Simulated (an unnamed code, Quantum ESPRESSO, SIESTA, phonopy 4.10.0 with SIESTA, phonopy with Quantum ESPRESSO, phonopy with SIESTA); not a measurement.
# Li3SCl (Pm-3m): converging finite-displacement phonons, part 2 of 3

Wanted: convergence of finite-displacement phonons of Li3SCl (Pm-3m).

Quantum ESPRESSO 7.5; DFT PBEsol, plane waves, GBRV ultrasoft pseudopotentials (first level; the others are named where they enter).

So far, highest optical zone-centre mode (no LO-TO term) (cm⁻¹): step 5 (force constants by phonopy, Quantum ESPRESSO PBEsol (own …) 587.

The structure was built from a prototype and need not be the compound's stable phase.

**7. Force constants by phonopy, basis TZP**

Level of this step: DFT PBEsol, numerical atomic orbitals (TZP), PseudoDojo norm-conserving pseudopotentials converted to PSML (phonopy 4.10.0 with SIESTA).

Contents of phonons.py:

```python
import numpy as np
import phonopy

ph = phonopy.load('phonopy_disp.yaml', produce_fc=False, is_nac=False)
f = np.load('forces.npy')
ph.forces = f - f.mean(axis=1, keepdims=True)
ph.produce_force_constants()
ph.symmetrize_force_constants()
ph.run_qpoints([[0, 0, 0]])
print('THz', np.round(ph.qpoints.frequencies[0], 3))
ph.set_irreps([0, 0, 0], degeneracy_tolerance=0.05)
ph.show_irreps()
```

Started as:

```console
python phonons.py
```

Output:

```text
THz [-4.764 -4.764 -4.764 -4.36  -4.36  -4.36  -0.    -0.     0.     5.004
  5.004  5.004 18.253 18.253 18.253]

-------------------------------
  Irreducible representations
-------------------------------
q-point: [0. 0. 0.]
Point group: m-3m
Point group at q-point: m-3m

Original rotation matrices:

     1         2         3         4         5         6
 --------  --------  --------  --------  --------  --------
  1  0  0  -1  0  0   0 -1  0   0  1  0  -1  0  0   1  0  0
  0  1  0   0 -1  0   1  0  0  -1  0  0   0 -1  0   0  1  0
  0  0  1   0  0 -1   0  0  1   0  0 -1   0  0  1   0  0 -1

     7         8         9        10        11        12
 --------  --------  --------  --------  --------  --------
[...]
13        14        15        16        17        18
 --------  --------  --------  --------  --------  --------
[...]
37        38        39        40        41        42
[...]
43        44        45        46        47        48
[...]
Transformation matrix:

 1.000  0.000  0.000
 0.000  1.000  0.000
[...]
C2        sgd       C3        S6        C4        S4
[...]
C3        S6        C2        sgd       C3        S6
[...]
C4        S4        C3        S6        C4        S4
[...]
C3        S6        C2        sgd       C3        S6
 --------  --------  --------  --------  --------  --------
[...]
C2        sgd       C3        S6        C4        S4
 --------  --------  --------  --------  --------  --------
[...]
0  0 -1   0  0  1   0  0 -1   0  0  1   0  0 -1   0  0  1
  0 -1  0   0  1  0  -1  0  0   1  0  0   0  1  0   0 -1  0

Character table:

  1 (  -4.764): T1u
    ( 3,   0.0) ( 3, 180.0) ( 1,   0.0) ( 1, 180.0) ( 1, 180.0) ( 1,   0.0)
    ( 1,   0.0) ( 1, 180.0) ( 1, 180.0) ( 1,   0.0) ( 1, 180.0) ( 1,   0.0)
    ( 1, 180.0) ( 1,   0.0) ( 1, 180.0) ( 1,   0.0) ( 0,   0.0) ( 0,   0.0)
[...]
4 (  -4.360): T2u
[...]
7 (  -0.000): T1u
[...]
10 (   5.004): T1u
[...]
13 (  18.253): T1u
[...]
( 0,   0.0) ( 0,   0.0) ( 1, 180.0) ( 1,   0.0) ( 0,   0.0) ( 0,   0.0)
    ( 1, 180.0) ( 1,   0.0) ( 0,   0.0) ( 0,   0.0) ( 1,   0.0) ( 1, 180.0)
```

The highest optical mode goes from 587 cm⁻¹ in the first run to 609 cm⁻¹ in the same cell.

**8. The two compared: Quantum ESPRESSO PBEsol GBRV ultrasoft 45 (own cell) and SIESTA PBEsol TZP**

Both runs label their modes, so like is set beside like.

Numbers from this step:

| Quantity | Value |
| --- | --- |
| root-mean-square difference | 13.91 cm⁻¹ |
| largest difference | 22.25 cm⁻¹ |

Optical modes, paired by symmetry label. Frequencies side by side, by row:

```csv
q (reciprocal lattice),mode,Quantum ESPRESSO PBEsol GBRV ultrasoft 45 (own cell) (cm⁻¹),SIESTA PBEsol TZP (cm⁻¹)
0 0 0,1,-151.6,-158.9
0 0 0,2,-151.6,-158.9
0 0 0,3,-151.6,-158.9
0 0 0,4,-130.4,-145.4
0 0 0,5,-130.4,-145.4
0 0 0,6,-130.4,-145.4
0 0 0,10,166.3,166.9
0 0 0,11,166.3,166.9
0 0 0,12,166.3,166.9
0 0 0,13,586.6,608.8
0 0 0,14,586.6,608.8
0 0 0,15,586.6,608.8
```

The largest difference on the solved modes is 22.2 cm⁻¹, 3.8 % of the first level's highest frequency, on a mode that goes from 587 to 609 cm⁻¹.

**9. Displaced cells, basis SZ**

Strictly confined atomic orbitals (SZ) keep the basis small; forces then carry an error of the basis and a ripple from the real-space grid.

This step: DFT PBEsol, numerical atomic orbitals (SZ), PseudoDojo norm-conserving pseudopotentials converted to PSML (SIESTA 5.4.2).

Contents of forces.py:

```python
import os
import numpy as np
from ase.io import read, write
from ase.units import Rydberg
from ase.calculators.siesta import Siesta
from ase.calculators.siesta.parameters import Species
from glob import glob

def calculator(label):
    return Siesta(label='siesta', directory=label, command='mpirun -n 2 siesta < PREFIX.fdf > PREFIX.out', xc='PBEsol', basis_set='SZ',
                  energy_shift=0.005 * Rydberg, mesh_cutoff=800 * Rydberg, spin='non-polarized', pseudo_path=os.path.abspath('pseudo'), symlink_pseudos=True,
                  species=[Species(symbol=e, basis_set='SZ', pseudopotential=e + '.psml') for e in ['Cl', 'S', 'Li']],
                  fdf_arguments={'kgrid.MonkhorstPack': ['4 0 0 0.0', '0 4 0 0.0', '0 0 4 0.0'], 'SCF.DM.Tolerance': 1e-6, 'MaxSCFIterations': 200, 'SCF.MustConverge': True,
                                 'ElectronicTemperature': '0.01 eV', 'SCF.Mixer.Weight': 0.2, 'SCF.Mixer.History': 8, 'Diag.ParallelOverK': True, 'PAO.Polarization.NonPerturbative': True,
                                 'Grid.CellSampling': ['0.5 0.5 0.0', '0.5 0.0 0.5', '0.0 0.5 0.5']})

forces = []
for name in sorted(glob('POSCAR-*')):
    atoms = read(name, format='vasp')
    atoms.calc = calculator(name.replace('POSCAR', 'disp'))
    forces.append(atoms.get_forces())
    print(name, 'energy', round(atoms.get_potential_energy(), 6), 'eV  largest force', round(float(abs(forces[-1]).max()), 5), 'eV/A', flush=True)
np.save('forces.npy', np.array(forces))
```

Contents of POSCAR:

```
Cl S  Li
 1.0000000000000000
     4.5444579000000020    0.0000000000000000    0.0000000000000000
     0.0000000000000000    4.5444579000000020    0.0000000000000000
     0.0000000000000000    0.0000000000000000    4.5444579000000020
 Cl  S   Li 
   1   1   3
Direct
  0.0000000000000000  0.0000000000000000  0.0000000000000000
  0.5000000000000000  0.5000000000000000  0.5000000000000000
  0.5000000000000000  0.5000000000000000  0.0000000000000000
  0.5000000000000000  0.0000000000000000  0.5000000000000000
  0.0000000000000000  0.5000000000000000  0.5000000000000000
```

Contents of displace.py:

```python
import phonopy
from phonopy.interface.calculator import read_crystal_structure, write_supercells_with_displacements

cell, info = read_crystal_structure('POSCAR', interface_mode='vasp')
ph = phonopy.Phonopy(cell, supercell_matrix=[1, 1, 1], primitive_matrix='P')
ph.generate_displacements(distance=0.02)
write_supercells_with_displacements('vasp', ph.supercell, ph.supercells_with_displacements)
ph.save('phonopy_disp.yaml')
print(len(ph.supercells_with_displacements), 'displaced supercells of', len(ph.supercell), 'atoms')
```

Started as:

```console
python displace.py
python forces.py
```

Output:

```text
POSCAR-001 energy -1331.866488 eV  largest force 0.02774 eV/A
POSCAR-002 energy -1331.864742 eV  largest force 0.18693 eV/A
POSCAR-003 energy -1331.865556 eV  largest force 0.14349 eV/A
```

The largest force components lie between 0.028 and 0.19 eV/Å.

**10. From forces to phonons, basis SZ**

phonons.py is that of step 7.

Started as:

```console
python phonons.py
```

Output:

```text
THz [-2.307 -2.307 -2.307 -1.469 -1.469 -1.469 -0.    -0.     0.     7.476
  7.476  7.476 20.202 20.202 20.202]

-------------------------------
  Irreducible representations
-------------------------------
q-point: [0. 0. 0.]
Point group: m-3m
Point group at q-point: m-3m

Original rotation matrices:

     1         2         3         4         5         6
 --------  --------  --------  --------  --------  --------
  1  0  0  -1  0  0   0 -1  0   0  1  0  -1  0  0   1  0  0
  0  1  0   0 -1  0   1  0  0  -1  0  0   0 -1  0   0  1  0
  0  0  1   0  0 -1   0  0  1   0  0 -1   0  0  1   0  0 -1

     7         8         9        10        11        12
 --------  --------  --------  --------  --------  --------
[...]
13        14        15        16        17        18
 --------  --------  --------  --------  --------  --------
[...]
37        38        39        40        41        42
[...]
43        44        45        46        47        48
[...]
Transformation matrix:

 1.000  0.000  0.000
 0.000  1.000  0.000
[...]
C2        sgd       C3        S6        C4        S4
[...]
C3        S6        C2        sgd       C3        S6
[...]
C4        S4        C3        S6        C4        S4
[...]
C3        S6        C2        sgd       C3        S6
 --------  --------  --------  --------  --------  --------
[...]
C2        sgd       C3        S6        C4        S4
 --------  --------  --------  --------  --------  --------
[...]
0  0 -1   0  0  1   0  0 -1   0  0  1   0  0 -1   0  0  1
  0 -1  0   0  1  0  -1  0  0   1  0  0   0  1  0   0 -1  0

Character table:

  1 (  -2.307): T1u
    ( 3,   0.0) ( 3, 180.0) ( 1,   0.0) ( 1, 180.0) ( 1, 180.0) ( 1,   0.0)
    ( 1,   0.0) ( 1, 180.0) ( 1, 180.0) ( 1,   0.0) ( 1, 180.0) ( 1,   0.0)
    ( 1, 180.0) ( 1,   0.0) ( 1, 180.0) ( 1,   0.0) ( 0,   0.0) ( 0,   0.0)
[...]
4 (  -1.469): T2u
[...]
7 (  -0.000): T1u
[...]
10 (   7.476): T1u
[...]
13 (  20.202): T1u
[...]
( 0,   0.0) ( 0,   0.0) ( 1, 180.0) ( 1,   0.0) ( 0,   0.0) ( 0,   0.0)
    ( 1, 180.0) ( 1,   0.0) ( 0,   0.0) ( 0,   0.0) ( 1,   0.0) ( 1, 180.0)
```

The highest optical mode goes from 587 cm⁻¹ in the first run to 674 cm⁻¹ in the same cell.

**11. Side by side: Quantum ESPRESSO PBEsol GBRV ultrasoft 45 (own cell) and SIESTA PBEsol SZ**

Numbers from this step:

* root-mean-square difference: 81.74 cm⁻¹
* largest difference: 87.28 cm⁻¹

Optical modes, paired by symmetry label. Frequencies side by side, by row:

```
q (reciprocal lattice)  mode  Quantum ESPRESSO PBEsol GBRV ultrasoft 45 (own cell) (cm⁻¹)  SIESTA PBEsol SZ (cm⁻¹)
                 0 0 0     1                                                       -151.6                   -76.96
                 0 0 0     2                                                       -151.6                   -76.96
                 0 0 0     3                                                       -151.6                   -76.96
                 0 0 0     4                                                       -130.4                   -49.01
                 0 0 0     5                                                       -130.4                   -49.01
                 0 0 0     6                                                       -130.4                   -49.01
                 0 0 0    10                                                        166.3                    249.4
                 0 0 0    11                                                        166.3                    249.4
                 0 0 0    12                                                        166.3                    249.4
                 0 0 0    13                                                        586.6                    673.9
                 0 0 0    14                                                        586.6                    673.9
                 0 0 0    15                                                        586.6                    673.9
```

The largest difference on the solved modes is 87.3 cm⁻¹, 15 % of the first level's highest frequency, on a mode that goes from 587 to 674 cm⁻¹.

**12. Forces on displaced atoms, basis SZP**

Strictly confined atomic orbitals (SZP) keep the basis small; forces then carry an error of the basis and a ripple from the real-space grid.

This step: DFT PBEsol, numerical atomic orbitals (SZP), PseudoDojo norm-conserving pseudopotentials converted to PSML (SIESTA 5.4.2).

forces.py, as its differences from that of step 9:

```diff
@@ -9,5 +9,5 @@
 def calculator(label):
-    return Siesta(label='siesta', directory=label, command='mpirun -n 2 siesta < PREFIX.fdf > PREFIX.out', xc='PBEsol', basis_set='SZ',
+    return Siesta(label='siesta', directory=label, command='mpirun -n 2 siesta < PREFIX.fdf > PREFIX.out', xc='PBEsol', basis_set='SZP',
                   energy_shift=0.005 * Rydberg, mesh_cutoff=800 * Rydberg, spin='non-polarized', pseudo_path=os.path.abspath('pseudo'), symlink_pseudos=True,
-                  species=[Species(symbol=e, basis_set='SZ', pseudopotential=e + '.psml') for e in ['Cl', 'S', 'Li']],
+                  species=[Species(symbol=e, basis_set='SZP', pseudopotential=e + '.psml') for e in ['Cl', 'S', 'Li']],
                   fdf_arguments={'kgrid.MonkhorstPack': ['4 0 0 0.0', '0 4 0 0.0', '0 0 4 0.0'], 'SCF.DM.Tolerance': 1e-6, 'MaxSCFIterations': 200, 'SCF.MustConverge': True,
```

POSCAR is that of step 9.

displace.py is that of step 9.

Started as:

```console
python displace.py
python forces.py
```

Output:

```text
POSCAR-001 energy -1334.717175 eV  largest force 0.02394 eV/A
POSCAR-002 energy -1334.715475 eV  largest force 0.16896 eV/A
POSCAR-003 energy -1334.716384 eV  largest force 0.11863 eV/A
```

The largest force components lie between 0.024 and 0.17 eV/Å.

**13. From forces to phonons, basis SZP**

phonons.py is that of step 10.

Started as:

```console
python phonons.py
```

Output:

```text
THz [-5.481 -5.481 -5.481 -5.174 -5.174 -5.174 -0.    -0.     0.     4.703
  4.703  4.703 18.67  18.67  18.67 ]

-------------------------------
  Irreducible representations
-------------------------------
q-point: [0. 0. 0.]
Point group: m-3m
Point group at q-point: m-3m

Original rotation matrices:

     1         2         3         4         5         6
 --------  --------  --------  --------  --------  --------
  1  0  0  -1  0  0   0 -1  0   0  1  0  -1  0  0   1  0  0
  0  1  0   0 -1  0   1  0  0  -1  0  0   0 -1  0   0  1  0
  0  0  1   0  0 -1   0  0  1   0  0 -1   0  0  1   0  0 -1

     7         8         9        10        11        12
 --------  --------  --------  --------  --------  --------
[...]
13        14        15        16        17        18
 --------  --------  --------  --------  --------  --------
[...]
37        38        39        40        41        42
[...]
43        44        45        46        47        48
[...]
Transformation matrix:

 1.000  0.000  0.000
 0.000  1.000  0.000
[...]
C2        sgd       C3        S6        C4        S4
[...]
C3        S6        C2        sgd       C3        S6
[...]
C4        S4        C3        S6        C4        S4
[...]
C3        S6        C2        sgd       C3        S6
 --------  --------  --------  --------  --------  --------
[...]
C2        sgd       C3        S6        C4        S4
 --------  --------  --------  --------  --------  --------
[...]
0  0 -1   0  0  1   0  0 -1   0  0  1   0  0 -1   0  0  1
  0 -1  0   0  1  0  -1  0  0   1  0  0   0  1  0   0 -1  0

Character table:

  1 (  -5.481): T2u
    ( 3,   0.0) ( 3, 180.0) ( 1, 180.0) ( 1,   0.0) ( 1, 180.0) ( 1,   0.0)
    ( 1, 180.0) ( 1,   0.0) ( 1, 180.0) ( 1,   0.0) ( 1,   0.0) ( 1, 180.0)
    ( 1, 180.0) ( 1,   0.0) ( 1,   0.0) ( 1, 180.0) ( 0,   0.0) ( 0,   0.0)
[...]
4 (  -5.174): T1u
[...]
7 (  -0.000): T1u
[...]
10 (   4.703): T1u
[...]
13 (  18.670): T1u
[...]
( 0,   0.0) ( 0,   0.0) ( 1, 180.0) ( 1,   0.0) ( 0,   0.0) ( 0,   0.0)
    ( 1, 180.0) ( 1,   0.0) ( 0,   0.0) ( 0,   0.0) ( 1,   0.0) ( 1, 180.0)
```

The highest optical mode goes from 587 cm⁻¹ in the first run to 623 cm⁻¹ in the same cell.

**14. Side by side: Quantum ESPRESSO PBEsol GBRV ultrasoft 45 (own cell) and SIESTA PBEsol SZP**

Numbers from this step:

```yaml
root_mean_square_difference: 33.85 cm⁻¹
largest_difference: 52.38 cm⁻¹
```

Optical modes, paired by symmetry label. Frequencies side by side, by row:

```
q (reciprocal lattice)  mode  Quantum ESPRESSO PBEsol GBRV ultrasoft 45 (own cell) (cm⁻¹)  SIESTA PBEsol SZP (cm⁻¹)
                 0 0 0     1                                                       -151.6                    -172.6
                 0 0 0     2                                                       -151.6                    -172.6
                 0 0 0     3                                                       -151.6                    -172.6
                 0 0 0     4                                                       -130.4                    -182.8
                 0 0 0     5                                                       -130.4                    -182.8
                 0 0 0     6                                                       -130.4                    -182.8
                 0 0 0    10                                                        166.3                     156.9
                 0 0 0    11                                                        166.3                     156.9
                 0 0 0    12                                                        166.3                     156.9
                 0 0 0    13                                                        586.6                     622.8
                 0 0 0    14                                                        586.6                     622.8
                 0 0 0    15                                                        586.6                     622.8
```

The largest difference on the solved modes is 52.4 cm⁻¹, 8.9 % of the first level's highest frequency, on a mode that goes from 130i to 183i cm⁻¹.

**15. Displaced cells, basis DZ**

Strictly confined atomic orbitals (DZ) keep the basis small; forces then carry an error of the basis and a ripple from the real-space grid.

This step: DFT PBEsol, numerical atomic orbitals (DZ), PseudoDojo norm-conserving pseudopotentials converted to PSML (SIESTA 5.4.2).

forces.py, as its differences from that of step 12:

```diff
@@ -9,5 +9,5 @@
 def calculator(label):
-    return Siesta(label='siesta', directory=label, command='mpirun -n 2 siesta < PREFIX.fdf > PREFIX.out', xc='PBEsol', basis_set='SZP',
+    return Siesta(label='siesta', directory=label, command='mpirun -n 2 siesta < PREFIX.fdf > PREFIX.out', xc='PBEsol', basis_set='DZ',
                   energy_shift=0.005 * Rydberg, mesh_cutoff=800 * Rydberg, spin='non-polarized', pseudo_path=os.path.abspath('pseudo'), symlink_pseudos=True,
-                  species=[Species(symbol=e, basis_set='SZP', pseudopotential=e + '.psml') for e in ['Cl', 'S', 'Li']],
+                  species=[Species(symbol=e, basis_set='DZ', pseudopotential=e + '.psml') for e in ['Cl', 'S', 'Li']],
                   fdf_arguments={'kgrid.MonkhorstPack': ['4 0 0 0.0', '0 4 0 0.0', '0 0 4 0.0'], 'SCF.DM.Tolerance': 1e-6, 'MaxSCFIterations': 200, 'SCF.MustConverge': True,
```

POSCAR is that of step 12.

displace.py is that of step 12.

Started as:

```console
python displace.py
python forces.py
```

Output:

```text
POSCAR-001 energy -1333.695507 eV  largest force 0.02156 eV/A
POSCAR-002 energy -1333.693551 eV  largest force 0.19968 eV/A
POSCAR-003 energy -1333.694411 eV  largest force 0.15848 eV/A
```

The largest force components lie between 0.022 and 0.20 eV/Å.

**16. Force constants by phonopy, basis DZ**

phonons.py is that of step 13.

Started as:

```console
python phonons.py
```

Output:

```text
THz [-3.347 -3.347 -3.347 -3.144 -3.144 -3.144 -0.    -0.     0.     6.797
  6.797  6.797 21.304 21.304 21.304]

-------------------------------
  Irreducible representations
-------------------------------
q-point: [0. 0. 0.]
Point group: m-3m
Point group at q-point: m-3m

Original rotation matrices:

     1         2         3         4         5         6
 --------  --------  --------  --------  --------  --------
  1  0  0  -1  0  0   0 -1  0   0  1  0  -1  0  0   1  0  0
  0  1  0   0 -1  0   1  0  0  -1  0  0   0 -1  0   0  1  0
  0  0  1   0  0 -1   0  0  1   0  0 -1   0  0  1   0  0 -1

     7         8         9        10        11        12
 --------  --------  --------  --------  --------  --------
[...]
13        14        15        16        17        18
 --------  --------  --------  --------  --------  --------
[...]
37        38        39        40        41        42
[...]
43        44        45        46        47        48
[...]
Transformation matrix:

 1.000  0.000  0.000
 0.000  1.000  0.000
[...]
C2        sgd       C3        S6        C4        S4
[...]
C3        S6        C2        sgd       C3        S6
[...]
C4        S4        C3        S6        C4        S4
[...]
C3        S6        C2        sgd       C3        S6
 --------  --------  --------  --------  --------  --------
[...]
C2        sgd       C3        S6        C4        S4
 --------  --------  --------  --------  --------  --------
[...]
0  0 -1   0  0  1   0  0 -1   0  0  1   0  0 -1   0  0  1
  0 -1  0   0  1  0  -1  0  0   1  0  0   0  1  0   0 -1  0

Character table:

  1 (  -3.347): T2u
    ( 3,   0.0) ( 3, 180.0) ( 1, 180.0) ( 1,   0.0) ( 1, 180.0) ( 1,   0.0)
    ( 1, 180.0) ( 1,   0.0) ( 1, 180.0) ( 1,   0.0) ( 1,   0.0) ( 1, 180.0)
    ( 1, 180.0) ( 1,   0.0) ( 1,   0.0) ( 1, 180.0) ( 0,   0.0) ( 0,   0.0)
[...]
4 (  -3.144): T1u
[...]
7 (  -0.000): T1u
[...]
10 (   6.797): T1u
[...]
13 (  21.304): T1u
[...]
( 0,   0.0) ( 0,   0.0) ( 1, 180.0) ( 1,   0.0) ( 0,   0.0) ( 0,   0.0)
    ( 1, 180.0) ( 1,   0.0) ( 0,   0.0) ( 0,   0.0) ( 1,   0.0) ( 1, 180.0)
```

The highest optical mode goes from 587 cm⁻¹ in the first run to 711 cm⁻¹ in the same cell.

(Continued in part 3 of 3.)

[Host names and launcher messages were left out of these logs when they were recorded.]

[Logs are printed without paths, hosts, clocks, repeated set-up lines and the standing remarks that a program may print on its own settings, such as how far it seeks lower states.]

[Hosts, paths, dates, database ids (printed as entryN), source tags and the programs' standing remarks are cut or masked in the printed files.]
